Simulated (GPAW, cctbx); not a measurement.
# How far are the atoms of RbAg2SbCl6 from free atoms?

Question: by how much does bonding change the X-ray structure factors of RbAg2SbCl6, how firmly does DFT give the change, and what does a routine refinement make of it?

The start was made by putting kin elements into a known structure type; the compound need not exist, or be stable, in this form. All numbers below are calculated.

### 1. Find the equilibrium geometry

The density hangs on the geometry, so cell and atoms are relaxed first, with the symmetry held. The cutoff is set higher than for the density because stress converges slowly with plane waves.

Settings: GPAW 26.7.0, PBE, 570 eV, 3×3×3 k-points, Fermi–Dirac width 0.05 eV, BFGS to 0.03 eV/Å.

```text
cell
1.0
     0.000000000    5.434500000    5.434500000
     5.434500000    0.000000000    5.434500000
     5.434500000    5.434500000    0.000000000
Sb Ag Rb Cl
1 2 1 6
Direct
0.000000000 0.000000000 0.000000000
0.250000000 0.250000000 0.250000000
0.750000000 0.750000000 0.750000000
0.500000000 0.500000000 0.500000000
0.772900000 0.772900000 0.227100000
0.772900000 0.227100000 0.772900000
0.227100000 0.772900000 0.227100000
0.227100000 0.772900000 0.772900000
0.227100000 0.227100000 0.772900000
0.772900000 0.227100000 0.227100000
```

```console
$ OMP_NUM_THREADS=1 mpirun -n 4 gpaw python run.py > gpaw.log
```

```text
BFGS:    0      -26.453247        1.136968
BFGS:    1      -26.582768        0.977314
BFGS:    2      -26.935389        0.392372
BFGS:    3      -26.959109        0.378108
...
BFGS:    7      -27.156177        0.161955
BFGS:    8      -27.166351        0.062483
BFGS:    9      -27.167453        0.012927
cell  8.0074 8.0074 8.0074  60.00 60.00 60.00
volume 363.048 A^3, largest force 0.012 eV/A, largest stress 0.01 GPa
```

The cell moved far, while the k-mesh and basis were chosen for the start, so the final shape may be somewhat biased.

After 9 steps the volume has changed by +13.1 % and the energy by -0.714 eV; the largest stress left is 0.01 GPa. It took 4.3 min on 4 cores of Arm Neoverse V1 (shared host), peak memory 1.8 GiB.

Relaxed structure: Fm-3m (no. 225), a = 11.3242 Å, b = 11.3242 Å, c = 11.3242 Å, α = 90.00°, β = 90.00°, γ = 90.00°.

| atom | mult. | x | y | z |
| --- | --- | --- | --- | --- |
| Sb1 | 4 | 0 | 0 | 0 |
| Ag1 | 8 | 1/4 | 3/4 | 3/4 |
| Rb1 | 4 | 1/2 | 0 | 0 |
| Cl1 | 24 | 0 | 0 | 0.7676 |

### 2. Density and charge transfer

X-rays see the whole electron density, so the PAW density is rebuilt with its core regions. Subtracting spherical free atoms from the same code cancels the cores and leaves the deformation density Δρ, the part due to bonding.

Settings: PBE, 450 eV, 3×3×3 k-points, Fermi–Dirac width 0.05 eV; primitive cell of 10 atoms.

```console
$ OMP_NUM_THREADS=1 mpirun -n 4 gpaw python run.py > gpaw.log
```

```text
|iter:   1|       0s |  -30.274878 | -0.03 |       |
|iter:   2|       1s |  -29.608784 | -1.53 | -1.20 |
|iter:   3|       3s |  -27.102792 | -0.86 | -1.25 |
...
|iter:   9|      11s |  -27.000621c| -6.38 | -4.45c|
|iter:  10|      13s |  -27.000623c| -7.14 | -4.78c|
|iter:  11|      14s |  -27.000618c| -7.60c| -5.30c|
```

```text
grid (80, 80, 80)  electrons 284.000  moved by bonding 2.208 e
deformation density beyond 0.5 A of the nuclei: max 0.078, min -0.066 e/A^3
atom        x       y       z   Voronoi charge  moment
Sb1    0.0000  0.0000  0.0000      0.475       0.00
Ag2    0.2500  0.2500  0.2500      0.615       0.00
Ag3    0.7500  0.7500  0.7500      0.615       0.00
Rb4    0.5000  0.5000  0.5000      0.065       0.00
Cl5    0.7676  0.7676  0.2324     -0.295       0.00
Cl6    0.7676  0.2324  0.7676     -0.295       0.00
Cl7    0.2324  0.7676  0.2324     -0.295       0.00
Cl8    0.2324  0.7676  0.7676     -0.295       0.00
Cl9    0.2324  0.2324  0.7676     -0.295       0.00
Cl10   0.7676  0.2324  0.2324     -0.295       0.00
mean inner potential of superposed free atoms 9.048 V
total magnetic moment 0.000 muB
```

Deformation density in a plane through the shortest contact of the Sb atom at the origin, in 0.01 e/Å³ (clipped at ±99); x from -1.6 to 4.2 Å, y from 2.4 down to -2.4 Å:

```text
  1   2   4   0   .   .   3   2   1   0   0   0   0   0   0   1
  0   1   3   3   1   3   3   1   0   0   0   0   0   0   0   0
  0   0   1   5   7   5   2   0   0   0   1   1   1   0   0   0
  0  -2  -2   0   2   0  -2  -2  -1   1   2   2   2   1   0   0
  1  -2  -5  -4   0  -2  -5  -3   1   3   3   4   4   2   1   0
  5   0  -3   1   .   0  -2  -1   4   5  -1   .   1   2   1   0
  7   2   0   .   .   .   1   1   7   4   .   .   .   2   2   0
  5   0  -3   1   .   0  -2  -1   4   4  -1   .   1   2   1   0
  1  -2  -5  -3   0  -3  -5  -3   1   3   3   4   4   2   1   0
  0  -2  -2   0   2   0  -2  -2  -1   1   2   2   2   1   0   0
  0   0   1   5   7   5   2   0   0   0   1   1   1   0   0   0
  0   1   3   3   1   2   3   1   0   0   0   0   0   0   0   0
  1   2   4   0   .   .   3   2   1   0   0   0   0   0   0   1
```

Atoms in or within 0.15 Å of the plane: Sb (0.0, 0.0), Cl (2.6, 0.0) Å. Dots mark points within about 0.45 Å of a nucleus; large values next to them are atomic features.

Cl gains most (-0.29 e) and Ag loses most (+0.61 e); Cl is the most electronegative element, but the order of the others doesn't follow electronegativity. Such charges fall far short of formal ones, since overlapping free atoms already put density on their neighbours. Along the shortest contact from the Sb atom at the map's origin, Sb–Cl at 2.63 Å, Δρ is +0.04 e/Å³ at the midpoint and highest, +0.08, 1.72 Å from Sb (points within 0.5 Å of a nucleus left out): little sits at the middle, as in a polar contact, whose build-up shifts to the more electronegative atom. At the midpoints of other shortest contacts it is +0.01 (Rb–Cl, 3.03 Å) e/Å³. Point values carry grid noise of about 0.01 e/Å³. The run needed 11 iterations, 25 s.

### 3. Structure factors

The Fourier components of Δρ, added to those of the free atoms, give the static X-ray structure factors; the Mott–Bethe relation turns them into the Fourier components V of the potential that fast electrons feel.

```text
static structure factors of the conventional cell: F in electrons, V (Mott-Bethe) in volts
   h  k  l      d  |F| table  |F| free   |F| DFT   change   |V| free  |V| DFT  change %
   1  1  1  6.5380    96.996    96.818    96.188   -0.630     0.561    0.646     15.2
   0  2  0  5.6621   100.724   100.870   104.069    3.200     1.461    1.137    -22.2
   0  2  2  4.0037   544.986   544.902   541.211   -3.691     2.717    2.904      6.9
   1  3  1  3.4144    38.250    38.302    37.531   -0.772     0.126    0.155     22.5
   2  2  2  3.2690   342.269   341.927   345.094    3.167     2.704    2.597     -4.0
   0  4  0  2.8311   903.350   903.165   905.758    2.592     5.560    5.494     -1.2
   1  3  3  2.5979     6.062     6.092     6.637    0.545     0.243    0.231     -4.8
   0  4  2  2.5322    65.523    66.297    66.519    0.222     0.728    0.723     -0.6
   2  4  2  2.3115   475.366   474.688   475.562    0.874     1.870    1.855     -0.8
   3  3  3  2.1793    42.289    42.462    42.899    0.437     0.514    0.507     -1.3
   1  5  1  2.1793   111.331   111.436   112.008    0.572     0.688    0.679     -1.2
   0  4  4  2.0019   781.698   781.724   782.136    0.412     4.151    4.145     -0.1
   1  5  3  1.9141    68.920    68.927    69.066    0.139     0.337    0.336     -0.5
   0  6  0  1.8874    80.296    80.943    80.656   -0.287     0.673    0.676      0.5
```

The largest X-ray change is -3.69 e on 022, 0.7 % of |F|. For electrons V goes as (Z − F)/g², so a change of F counts against Z − F, which is small at low angle and wherever the atoms' terms cancel: |V| of 131 moves by +22.5 % (0.13 to 0.15 V) against -2.0 % in |F|. The tabulated Hartree–Fock atoms differ from the free DFT atoms by up to 0.77 e, so the choice of reference atom matters too.

### 4. Which functional?

The same geometry is run with other functionals, to see whether the bonding signal is larger than the spread between approximations. Free atoms are LDA for LDA and PBE otherwise; meta-GGAs and hybrids keep PBE cores. Any other changed setting is in the row's label.

```csv
run,ΔF 022 (e),ΔF 020 (e),ΔF 222 (e),q(Cl) (e),moved (e),time
PBE,-3.691,+3.200,+3.167,-0.295,2.208,25 s
LDA,-3.592,+2.902,+2.594,-0.279,2.018,23 s
SCAN,-3.768,+3.365,+3.306,-0.309,2.392,54 s
```

At the base's settings ΔF(022) spans -3.768 to -3.592 e, a spread of 5 % of the PBE value; over the three listed reflections the spread is at most 22 %, so sign and size hold across the functionals. Times are from shared hosts.

### 5. What a spherical-atom refinement makes of it

Routine crystallography fits spherical atoms. To see the bias, intensities are simulated from tabulated atoms plus the DFT change ΔF, so that bonding alone can misfit (23588 reflections of the full sphere, merged to the counts below, to 0.4 Å, 0.5 % proportional noise plus counting noise, assumed isotropic U as listed, Δρ smeared by the mean U) and refined with cctbx over different ranges.

| range | data | R1 | GooF | U Sb1 (true 0.0035) | U Ag1 (true 0.0036) | U Rb1 (true 0.004) | U Cl1 (true 0.0052) | largest shift (Å) | Δρ max, min (e/Å³) |
| --- | --- | --- | --- | --- | --- | --- | --- | --- | --- |
| all data | 655 | 0.0037 | 1.09 | 0.0035 | 0.0036 | 0.0040 | 0.0052 | 0.0001 | 0.31, -0.21 |
| low resolution, d > 0.84 | 95 | 0.0033 | 1.51 | 0.0036 | 0.0037 | 0.0041 | 0.0054 | 0.0001 | 0.14, -0.07 |
| high order, d < 0.75 | 530 | 0.0039 | 0.98 | 0.0035 | 0.0036 | 0.0040 | 0.0052 | 0.0001 | 0.17, -0.15 |
| occupancies free, d > 0.7 | 149 | 0.0032 | 1.39 | 0.0035 | 0.0036 | 0.0041 | 0.0052 | 0.0001 | 0.17, -0.10 |

With all data GooF is 1.09, diluted by the many high-angle data; the misfit shows at low resolution; the top residual peak lies 1.08 Å from Cl and 1.55 Å from Sb. No U is off by more than 3 s.u. at low resolution. With Sb1 held at 1 and the scale free, the other occupancies refine to Ag1 1.000(0.001), Rb1 1.000(0.001) and Cl1 0.999(0.002), within three s.u. of full.

### 6. Answer

Bonding moves 2.21 e in the primitive cell of RbAg2SbCl6 and changes the structure factors of the conventional cell in the table above by at most 3.69 e (022, 0.7 %), and among reflections above 2 % of the strongest by up to 3.2 % (020). The shortest bond, Sb–Cl, has Δρ = +0.04 e/Å³ at its midpoint, low for a shared bond; with the charge transfer this is a polar contact. At the base's settings ΔF(022) spans -3.768 to -3.592 e, a spread of 5 % of the PBE value; over the three listed reflections the spread is at most 22 %, so sign and size hold across the functionals. With all data GooF is 1.09, diluted by the many high-angle data. Limits: static density, frozen cores, no spin–orbit coupling.

[Outputs are excerpts: Python notices, other lines and further rows are left out; steps that failed or that the build refused (PBEsol, TPSS) are not shown.]

[Logs are printed without paths, hosts, clocks, repeated set-up lines and the standing remarks that a program may print on its own settings, such as how far it seeks lower states.]
